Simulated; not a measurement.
# Simulated STM of Os(0001)-(√3×√3)R30°-O, hcp site

What would an STM show on Os(0001)-(√3×√3)R30°-O, hcp site at several biases?

Method: plane-wave DFT, PBE, built-in PAW, in the first sound run; inputs show where later runs differ.

## (1) Starting point

The cell holds 13 atoms: 12 Os and 1 O. Cell: a = 4.746 Å, b = 4.746 Å, c = 24.933 Å, α = 90.0°, β = 90.0°, γ = 60.0°. Vacuum lies along c.

## (2) Relaxing the slab

The structure is relaxed first, because levels and dipoles at a surface follow the positions of the outer atoms.

input.yaml

```yaml
crystal:
  lattice:
    - [4.7458192127, 0.0, 0.0]
    - [2.3729096064, 4.11, 0.0]
    - [0.0, 0.0, 24.9332504132]
  atoms:
    - { symbol: Os, position: [0.0, 0.33333333, 0.3409102247] }
    - { symbol: Os, position: [0.33333333, 0.66666667, 0.3409102247] }
    - { symbol: Os, position: [0.66666667, 0.0, 0.3409102247] }
    - { symbol: Os, position: [0.0, 0.0, 0.4276710747] }
    - { symbol: Os, position: [0.33333333, 0.33333333, 0.4276710747] }
    - { symbol: Os, position: [0.66666667, 0.66666667, 0.4276710747] }
    - { symbol: Os, position: [0.0, 0.33333333, 0.5144319247] }
    - { symbol: Os, position: [0.33333333, 0.66666667, 0.5144319247] }
    - { symbol: Os, position: [0.66666667, 0.0, 0.5144319247] }
    - { symbol: Os, position: [0.0, 0.0, 0.6011927748] }
    - { symbol: Os, position: [0.33333333, 0.33333333, 0.6011927748] }
    - { symbol: Os, position: [0.66666667, 0.66666667, 0.6011927748] }
    - { symbol: O, position: [0.6666666667, 1.0, 0.6590897753] }
kpoints:
  mp_grid: { grid: [7, 7, 1] }
hamiltonian:
  xc: pbe
scf:
  occupations: { method: fermi_dirac, width: 0.1 }
  convergence: { dr2_threshold: 1.0e-08 }
efield:
  axis: 3
  dipole_correction: true
  ramp_position: 0.97
  ramp_width: 0.06
relax:
  f_tol: 0.015
  max_steps: 90
  constraints: [{ sites: [0, 1, 2, 3, 4, 5] }]
output:
  write_potential: true
  write_density: true
  volumetric_format: npy
```

Command:

```sh
$ dft run input.yaml --threads 4 --pin off --max-ram 12288MiB --backend cpu --events-out ev --progress --plain --runs-dir out
```

Numbers of over 12 decimals in the logs are rounded to 6 here.

The log of the run:

```text
Engine: dft, x86_64-unknown-linux-gnu
Pseudopotentials: kind: paw
Pseudopotential: Os, paw, valence charge 16, recommended cutoff 420 eV (normal), Os.paw
Pseudopotential: O, paw, valence charge 6, recommended cutoff 420 eV (normal), O.paw
Functional definition: PBE
  parameter kappa = 0.804
  parameter beta = 0.066725
  exchange = pbe_x(kappa = kappa, mu = beta*pi^2/3)
  correlation = pbe_c(beta = beta)
Crystal: 13 atoms, lattice volume = 486.331 Å³
Basis set: ecut = 420 eV, 9461 PW (Γ), exchange–correlation on 64×64×360 points (8 copies of the dense FFT grid, shifted against one another)
Bands: 119, of which v1, the nominal top of the filled ones, is band 99 counted from 1 (98 counted from 0)
Symmetry: 6 space group operations
Space group: P31m (ITA 157), of the structure as read, at distance tolerance 7.9e-5 Å
k-points: 8 of 49 (time reversal used)
Non-local potential: Os, projectors of the file, l = 0: 3, l = 1: 2, l = 2: 2, l = 3: 1
Non-local potential: O, projectors of the file, l = 0: 2, l = 1: 2, l = 2: 1
PAW form: soft (Blöchl's): semilocal exchange-correlation on the pseudo side does not see the compensation charge
PAW one-centre angular grid: Os, 590 points (default); XC on 64 Gauss nodes
PAW one-centre angular grid: O, 110 points (default); XC on 64 Gauss nodes
Initial density: superposition of atomic densities (neutral atoms: chi_scale 0, normalization atom), corrected by the library's trained network
Initial wavefunctions: pseudopotential atomic-orbital guess
Functional: x = pbe(κ = 0.804, μ = 0.219515), c = pbe(β = 0.066725)
SCF iter   1: F=—  HF=-137174.638527 eV  |F-HF|=—  |Δ(HF+E_count)|=         —  Δρ=6.67e-3  dr2=5.37e-1  ethr=1.77e-3  p=-0.047 e·Å  D=-1.75e-2 V/Å  ΔV_dip=0.44 eV  dr2_dipole=4.63e-2  V_vac-E_F(+/−)=5.82/5.38 eV  ⟨swp⟩=9.8  Hψ=4626  notcnv=0
efield: sawtooth ramp at fractional position 0.9700 (set: `efield.ramp_position`, or a place that a band, a saddle search or an elastic batch's reference lends), width 0.0600; the density the first Hamiltonian is built on has a dipole p = -0.047 e·Å; the dipole correction subtracts the counter field D = -1.75e-2 V/Å, which shifts the + side's vacuum level by +0.44 eV against the − side's; the planar-averaged density in the ramp window peaks in size at 6.8e-5 e/Å³
preconditioner: auto → LDOS  [metal: Δε(μ)=0.048 eV  Ē_g=5.780 eV  σ=0.100 eV  W_gap=0.12  n_scr=108 (ndim 8)  ℏωp=17.0 eV  f_vac=0.577  D(μ)=9.64/eV (n_scr^D=68)  β→1.0]
SCF iter   2: F=—  HF=-137174.671387 eV  |F-HF|=—  |Δ(HF+E_count)|=   3.29e-2  Δρ=2.56e-3  dr2=1.06e-1  ethr=2.71e-4  p=-0.072 e·Å  D=-2.67e-2 V/Å  ΔV_dip=0.67 eV  dr2_dipole=5.05e-5  V_vac-E_F(+/−)=6.00/5.33 eV  ⟨swp⟩=2.4  Hψ=1719  notcnv=0
SCF iter   3: F=—  HF=-137174.658664 eV  |F-HF|=—  |Δ(HF+E_count)|=   1.27e-2  Δρ=1.25e-3  dr2=2.59e-2  ethr=5.37e-5  p=-0.062 e·Å  D=-2.32e-2 V/Å  ΔV_dip=0.58 eV  dr2_dipole=2.46e-4  V_vac-E_F(+/−)=5.98/5.40 eV  ⟨swp⟩=2.5  Hψ=1596  notcnv=0
SCF iter   4: F=—  HF=-137174.652917 eV  |F-HF|=—  |Δ(HF+E_count)|=   5.75e-3  Δρ=2.59e-4  dr2=5.10e-4  ethr=1.31e-5  p=-0.064 e·Å  D=-2.40e-2 V/Å  ΔV_dip=0.60 eV  dr2_dipole=1.19e-5  V_vac-E_F(+/−)=5.98/5.38 eV  ⟨swp⟩=3.2  Hψ=1753  notcnv=0
SCF iter   5: F=—  HF=-137174.652891 eV  |F-HF|=—  |Δ(HF+E_count)|=   2.59e-5  Δρ=8.00e-5  dr2=3.31e-5  ethr=2.58e-7  p=-0.065 e·Å  D=-2.44e-2 V/Å  ΔV_dip=0.61 eV  dr2_dipole=1.45e-6  V_vac-E_F(+/−)=5.98/5.38 eV  ⟨swp⟩=2.2  Hψ=1718  notcnv=0
SCF iter   6: F=—  HF=-137174.652940 eV  |F-HF|=—  |Δ(HF+E_count)|=   4.88e-5  Δρ=2.59e-5  dr2=5.90e-6  ethr=1.67e-8  p=-0.066 e·Å  D=-2.44e-2 V/Å  ΔV_dip=0.61 eV  dr2_dipole=1.80e-8  V_vac-E_F(+/−)=5.98/5.38 eV  ⟨swp⟩=3.0  Hψ=1773  notcnv=0
SCF iter   7: F=—  HF=-137174.653486 eV  |F-HF|=—  |Δ(HF+E_count)|=   5.46e-4  Δρ=8.26e-6  dr2=6.04e-7  ethr=2.98e-9  p=-0.066 e·Å  D=-2.45e-2 V/Å  ΔV_dip=0.61 eV  dr2_dipole=1.51e-9  V_vac-E_F(+/−)=5.98/5.38 eV  ⟨swp⟩=2.2  Hψ=1458  notcnv=0
SCF iter   8: F=—  HF=-137174.653487 eV  |F-HF|=—  |Δ(HF+E_count)|=   7.07e-7  Δρ=3.28e-6  dr2=6.67e-8  ethr=3.05e-10  p=-0.066 e·Å  D=-2.45e-2 V/Å  ΔV_dip=0.61 eV  dr2_dipole=1.09e-10  V_vac-E_F(+/−)=5.98/5.37 eV  ⟨swp⟩=3.8  Hψ=1881  notcnv=0
SCF iter   9: F=—  HF=-137174.653487 eV  |F-HF|=—  |Δ(HF+E_count)|=   1.89e-7  Δρ=1.06e-6  dr2=1.02e-8  ethr=5.05e-12  p=-0.066 e·Å  D=-2.45e-2 V/Å  ΔV_dip=0.61 eV  dr2_dipole=7.13e-10  V_vac-E_F(+/−)=5.98/5.37 eV  ⟨swp⟩=11.9  Hψ=7287  notcnv=0
SCF iter  10: F=-137174.653487 eV  HF=-137174.653487 eV  |F-HF|=4.71e-9  |Δ(HF+E_count)|=   1.64e-8  Δρ=3.13e-7  dr2=6.04e-10  ethr=5.05e-12  p=-0.066 e·Å  D=-2.45e-2 V/Å  ΔV_dip=0.61 eV  dr2_dipole=1.10e-10  V_vac-E_F(+/−)=5.98/5.37 eV  ⟨swp⟩=10.6  Hψ=6478  notcnv=0
SCF 1 converged in 10 iterations: F = -137174.653487 eV  dr2 = 6.04e-10
  greatest PAW one-centre occupation: 1.000 electrons in one spin orbital (limit 2), on the Os atom at site 7 (counted from 0), in its partial waves of l = 0
relax step   1: F+E_penalty+E_count = -137174.65348720 eV  Δ(F+E_penalty+E_count) = +0.000e0 eV  max|allowed force component| = 1.660e0 eV/Å  Δτ_max = 0.0000 Å  (10 SCF iters, accepted)
Initial density: handed on by an earlier stage of this run
Initial wavefunctions: those handed on with the density
iter 1 solved again at ethr=1.52e-4 eV; its pass at ethr=3.10e-3 eV (dr2=3.00e-1 eV) is discarded
SCF iter   1: F=—  HF=-137174.775729 eV  |F-HF|=—  |Δ(HF+E_count)|=         —  Δρ=7.06e-3  dr2=2.73e-1  ethr=1.52e-4  p=-0.066 e·Å  D=-2.45e-2 V/Å  ΔV_dip=0.61 eV  dr2_dipole=6.22e-2  V_vac-E_F(+/−)=5.96/5.35 eV  ⟨swp⟩=2.0  Hψ=3471  notcnv=0
efield: sawtooth ramp at fractional position 0.9700 (set: `efield.ramp_position`, or a place that a band, a saddle search or an elastic batch's reference lends), width 0.0600; the density the first Hamiltonian is built on has a dipole p = -0.066 e·Å; the dipole correction subtracts the counter field D = -2.45e-2 V/Å, which shifts the + side's vacuum level by +0.61 eV against the − side's; the planar-averaged density in the ramp window peaks in size at 1.5e-6 e/Å³
preconditioner: auto → LDOS  [metal: Δε(μ)=0.085 eV  Ē_g=5.886 eV  σ=0.100 eV  W_gap=0.21  n_scr=108 (ndim 8)  ℏωp=17.0 eV  f_vac=0.581  D(μ)=9.96/eV (n_scr^D=68)  β→1.0]
SCF iter   2: F=—  HF=-137174.772503 eV  |F-HF|=—  |Δ(HF+E_count)|=   3.23e-3  Δρ=4.76e-3  dr2=1.30e-1  ethr=1.38e-4  p=-0.028 e·Å  D=-1.03e-2 V/Å  ΔV_dip=0.26 eV  dr2_dipole=6.62e-4  V_vac-E_F(+/−)=5.61/5.36 eV  ⟨swp⟩=3.2  Hψ=2021  notcnv=0
[...]
SCF iter   8: F=—  HF=-137174.798387 eV  |F-HF|=—  |Δ(HF+E_count)|=   2.15e-7  Δρ=1.48e-6  dr2=2.24e-8  ethr=5.68e-11  p=-0.034 e·Å  D=-1.28e-2 V/Å  ΔV_dip=0.32 eV  dr2_dipole=4.84e-9  V_vac-E_F(+/−)=5.69/5.37 eV  ⟨swp⟩=2.6  Hψ=1595  notcnv=0
SCF iter   9: F=-137174.798387 eV  HF=-137174.798387 eV  |F-HF|=5.62e-9  |Δ(HF+E_count)|=   4.43e-8  Δρ=5.03e-7  dr2=2.26e-9  ethr=5.05e-12  p=-0.034 e·Å  D=-1.28e-2 V/Å  ΔV_dip=0.32 eV  dr2_dipole=3.36e-10  V_vac-E_F(+/−)=5.69/5.37 eV  ⟨swp⟩=11.0  Hψ=6715  notcnv=0
SCF 3 converged in 9 iterations: F = -137174.798387 eV  dr2 = 2.26e-9
relax step   3: F+E_penalty+E_count = -137174.79838702 eV  Δ(F+E_penalty+E_count) = -5.635e-2 eV  max|allowed force component| = 1.697e-1 eV/Å  Δτ_max = 0.0413 Å  (9 SCF iters, accepted)
[...]
relax step   4: F+E_penalty+E_count = -137174.80161900 eV  Δ(F+E_penalty+E_count) = -3.232e-3 eV  max|allowed force component| = 5.941e-2 eV/Å  Δτ_max = 0.0130 Å  (8 SCF iters, accepted)
SCF iter   1: F=—  HF=-137174.801396 eV  |F-HF|=—  |Δ(HF+E_count)|=         —  Δρ=2.03e-4  dr2=1.89e-4  ethr=2.29e-6  p=-0.031 e·Å  D=-1.14e-2 V/Å  ΔV_dip=0.28 eV  dr2_dipole=2.26e-6  V_vac-E_F(+/−)=5.65/5.37 eV  ⟨swp⟩=2.2  Hψ=1580  notcnv=0
efield: sawtooth ramp at fractional position 0.9700 (set: `efield.ramp_position`, or a place that a band, a saddle search or an elastic batch's reference lends), width 0.0600; the density the first Hamiltonian is built on has a dipole p = -0.031 e·Å; the dipole correction subtracts the counter field D = -1.14e-2 V/Å, which shifts the + side's vacuum level by +0.28 eV against the − side's; the planar-averaged density in the ramp window peaks in size at 2.1e-6 e/Å³
preconditioner: auto → LDOS  [metal: Δε(μ)=0.016 eV  Ē_g=5.854 eV  σ=0.100 eV  W_gap=0.04  n_scr=108 (ndim 8)  ℏωp=17.0 eV  f_vac=0.579  D(μ)=9.96/eV (n_scr^D=68)  β→1.0]
SCF iter   2: F=—  HF=-137174.801379 eV  |F-HF|=—  |Δ(HF+E_count)|=   1.70e-5  Δρ=1.27e-4  dr2=2.04e-4  ethr=9.54e-8  p=-0.030 e·Å  D=-1.12e-2 V/Å  ΔV_dip=0.28 eV  dr2_dipole=4.58e-6  V_vac-E_F(+/−)=5.65/5.37 eV  ⟨swp⟩=3.0  Hψ=2106  notcnv=0
SCF iter   3: F=—  HF=-137174.801337 eV  |F-HF|=—  |Δ(HF+E_count)|=   4.20e-5  Δρ=3.57e-5  dr2=1.45e-5  ethr=9.54e-8  p=-0.030 e·Å  D=-1.11e-2 V/Å  ΔV_dip=0.28 eV  dr2_dipole=3.53e-8  V_vac-E_F(+/−)=5.65/5.37 eV  ⟨swp⟩=2.0  Hψ=1475  notcnv=0
SCF iter   4: F=—  HF=-137174.801830 eV  |F-HF|=—  |Δ(HF+E_count)|=   4.93e-4  Δρ=9.24e-6  dr2=6.56e-7  ethr=7.33e-9  p=-0.030 e·Å  D=-1.11e-2 V/Å  ΔV_dip=0.28 eV  dr2_dipole=1.34e-9  V_vac-E_F(+/−)=5.65/5.37 eV  ⟨swp⟩=3.0  Hψ=1961  notcnv=0
SCF iter   5: F=—  HF=-137174.801830 eV  |F-HF|=—  |Δ(HF+E_count)|=   3.65e-7  Δρ=3.02e-6  dr2=8.78e-8  ethr=3.31e-10  p=-0.030 e·Å  D=-1.11e-2 V/Å  ΔV_dip=0.28 eV  dr2_dipole=8.32e-10  V_vac-E_F(+/−)=5.65/5.37 eV  ⟨swp⟩=2.8  Hψ=1691  notcnv=0
SCF iter   6: F=-137174.801830 eV  HF=-137174.801830 eV  |F-HF|=3.90e-8  |Δ(HF+E_count)|=   6.76e-8  Δρ=1.01e-6  dr2=7.44e-9  ethr=5.05e-12  p=-0.030 e·Å  D=-1.11e-2 V/Å  ΔV_dip=0.28 eV  dr2_dipole=1.48e-9  V_vac-E_F(+/−)=5.65/5.37 eV  ⟨swp⟩=8.9  Hψ=7617  notcnv=0
SCF 5 converged in 6 iterations: F = -137174.801830 eV  dr2 = 7.44e-9
relax step   5: F+E_penalty+E_count = -137174.80183007 eV  Δ(F+E_penalty+E_count) = -2.111e-4 eV  max|allowed force component| = 9.079e-3 eV/Å  Δτ_max = 0.0033 Å  (6 SCF iters, accepted)
NSCF: frozen V_eff on 8 k-points
the band table was solved once a step of the walk had ended and its energy, with any forces and stress, was formed, with the checks that follow a solve (4305 applications of the Hamiltonian). They found nothing against the state; the energy, forces and stress were not computed again (output.eigenvalues in the input reference)
WARN: The input density's exchange-correlation potential varies sharply where the density is thin. Do not read a vacuum level from v_tot or v_xc, or from such a field of the output density. On a cell that repeats whose density bears no net charge and no dipole along the vacuum's axis use v_es (v_loc + v_h of the components); under efield.dipole_correction with no amplitude use v_es + v_field, which holds any external [...]
SCF converged after 6 iterations
Free energy (F): -137174.801830 eV
Harris-Foulkes:  -137174.801830 eV  (|F-HF|=3.90e-8)
Internal energy: -137174.465405 eV  (E = F + TS)
E sigma→0 (E₀):  -137174.633618 eV
Entropy (-TS):   -0.336425 eV (-25.879 meV/atom)
Fermi energy:    5.627057 eV
Dipole field:    D = -0.011164 V/Å  (p = -0.030004 e·Å, saw-weighted, corrected)
Work function:   Φ+ = 5.6478 eV   Φ− = 5.3695 eV
Levels:          The Fermi level and band energies are counted from a zero that moves with the ramp; work functions are not
--- Per-component energies (eV) ---
  E_band       = -4689.957961
  E_kinetic    = 6902.049240
  E_local      = -327166.753915  (includes V_loc(G=0)·N_el)
  E_nonlocal   = 23.909963
  E_hartree    = 160793.671238
  E_xc         = -3264.095966
  E_vxc        = -3488.871011  (∫ρ·V_xc dr)
  E_paw        = -108297.130665  (= ΣΔE_a)
  E_vpaw       = -2546.354377  (= ΣTr[D̂ρ^β])
  E_aug_tail   = 0.001365  (compensation charges beyond the density's cutoff)
  E_efield     = 0.000167  (sawtooth field / dipole correction)
  E_vefield    = -1.288253  (∫n·V_field dr)
  E_ewald      = 133833.883168
  E_smearing   = -0.336425  (= −TS)
  E_closure    = -0.000000  (closes the sum)
  Σ components = -137174.801830   (vs F -137174.801830, Δ=0.00e0)
--- Forces (eV/Å), atoms counted from 1 ---
  atom   1  Os     0.00000000    -0.00000000     0.74850550
  atom   2  Os     0.00000000     0.00000000     0.74850550
  atom   3  Os     0.00000000    -0.00000000     0.49490720
  atom   4  Os     0.05226993    -0.00000000    -0.66401184
  atom   5  Os    -0.02613497     0.04526709    -0.66401184
  atom   6  Os    -0.02613497    -0.04526709    -0.66401184
  atom   7  Os    -0.00000000     0.00000000     0.00160096
  atom   8  Os    -0.00000000     0.00000000     0.00160096
  atom   9  Os     0.00000000     0.00000000     0.00907876
  atom  10  Os     0.00235917    -0.00000000    -0.00293758
  atom  11  Os    -0.00117958     0.00204310    -0.00293758
  atom  12  Os    -0.00117958    -0.00204310    -0.00293758
  atom  13  O      0.00000000     0.00000000    -0.00332513
  max |Σ_I F_I| component: 2.55e-5 eV/Å
--- Band table (eV; the first three rows and the last of 8) ---
  k-point 0: bands = [... 95 lower, 4.7508, 5.1785, 5.1983, 5.1983, 5.9180, 6.0053, 6.0053, 6.4544, ... 16 higher]
  k-point 1: bands = [... 95 lower, 4.6725, 5.0178, 5.1341, 5.2462, 5.2941, 5.9581, 6.1660, 6.2663, ... 16 higher]
  k-point 2: bands = [... 95 lower, 4.9035, 4.9860, 5.1038, 5.2523, 5.5477, 5.7256, 5.9241, 6.1966, ... 16 higher]
  k-point 7: bands = [... 95 lower, 5.4317, 5.5536, 5.5764, 5.8781, 5.9198, 6.1324, 6.1557, 6.1794, ... 16 higher]
--- Relaxed structure (5 steps of the walk, 5 accepted, 0 SCFs on fresh bases) ---
  F+E_penalty+E_count = -137174.80183007 eV   max|allowed force component| = 9.079e-3 eV/Å
  atoms:
    - { symbol: Os, position: [-5.551115123125783e-17, 0.333333, 0.3409102247] }
    - { symbol: Os, position: [0.333333, 0.666667, 0.3409102247] }
    - { symbol: Os, position: [0.666667, 0.0, 0.3409102247] }
    - { symbol: Os, position: [-1.6666667277056908e-9, 0.0, 0.427671] }
    - { symbol: Os, position: [0.333333, 0.333333, 0.427671] }
    - { symbol: Os, position: [0.666667, 0.666667, 0.427671] }
    - { symbol: Os, position: [-5.551115123125783e-17, 0.333333, 0.515818] }
    - { symbol: Os, position: [0.333333, 0.666667, 0.515818] }
    - { symbol: Os, position: [0.666667, 0.0, 0.513154] }
    - { symbol: Os, position: [-0.000870196, 0, 0.600827] }
    - { symbol: Os, position: [0.334204, 0.332463, 0.600827] }
    - { symbol: Os, position: [0.666667, 0.667537, 0.600827] }
    - { symbol: O, position: [0.666667, 1.0, 0.653709] }
```

It took 38 s on 4 threads of AMD EPYC 9R14 (Zen 4), shared host; peak memory 1.5 GiB; 2.3 min of CPU time.

This run has no spin polarisation, although Os can carry a moment.

Relaxation path:

```csv
step,energy less that of the first step (eV),largest force component (eV/Å)
1,0.0000,1.6600
2,-0.0885,0.8066
3,-0.1449,0.1697
4,-0.1481,0.0594
5,-0.1483,0.0091
```

The run keeps the 6 symmetry operations that it works with, so distortions that break them were not tested.

The atoms that moved most (Å):

```csv
atom,dx,dy,dz,length
O13,0.000,0.000,-0.134,0.134
Os7,0.000,0.000,0.035,0.035
Os8,0.000,0.000,0.035,0.035
Os9,0.000,0.000,-0.032,0.032
Os11,0.002,-0.004,-0.009,0.010
Os10,-0.004,0.000,-0.009,0.010
Os12,0.002,0.004,-0.009,0.010
```

The relaxed structure:

```cif
data_structure
_symmetry_space_group_name_H-M 'P 1'
_symmetry_Int_Tables_number 1
_cell_length_a 4.7458
_cell_length_b 4.7458
_cell_length_c 24.9333
_cell_angle_alpha 90.000
_cell_angle_beta 90.000
_cell_angle_gamma 60.000
_cell_volume 486.33
loop_
_atom_site_label
_atom_site_type_symbol
_atom_site_fract_x
_atom_site_fract_y
_atom_site_fract_z
_atom_site_occupancy
Os1 Os 0.00000 0.33333 0.34091 1
Os2 Os 0.33333 0.66667 0.34091 1
Os3 Os 0.66667 0.00000 0.34091 1
Os4 Os 0.00000 0.00000 0.42767 1
Os5 Os 0.33333 0.33333 0.42767 1
Os6 Os 0.66667 0.66667 0.42767 1
Os7 Os 0.00000 0.33333 0.51582 1
Os8 Os 0.33333 0.66667 0.51582 1
Os9 Os 0.66667 0.00000 0.51315 1
Os10 Os 0.99913 0.00000 0.60083 1
Os11 Os 0.33420 0.33246 0.60083 1
Os12 Os 0.66667 0.66754 0.60083 1
O13 O 0.66667 0.00000 0.65371 1
```

This step gave:

| Property | Result |
| --- | --- |
| energy at zero smearing | -137174.6336 eV |
| work function, upper face | 5.648 eV |
| work function, lower face | 5.369 eV |
| dipole along the normal | -0.03000 e·Å |
| step between the vacuum levels | 0.2783 eV |

The relaxation took 5 steps and lowered the energy by 0.15 eV; the largest force on the free atoms ends at 0.0091 eV/Å.

The work function of the upper face is 5.65 eV.

(Part 1 of 3 ends here.)

[Logs are printed without paths, hosts, clocks, repeated set-up lines and the standing remarks that a program may print on its own settings, such as how far it seeks lower states.]

[Hosts, paths, dates, database ids (printed as entryN), source tags and the programs' standing remarks are cut or masked in the printed files.]
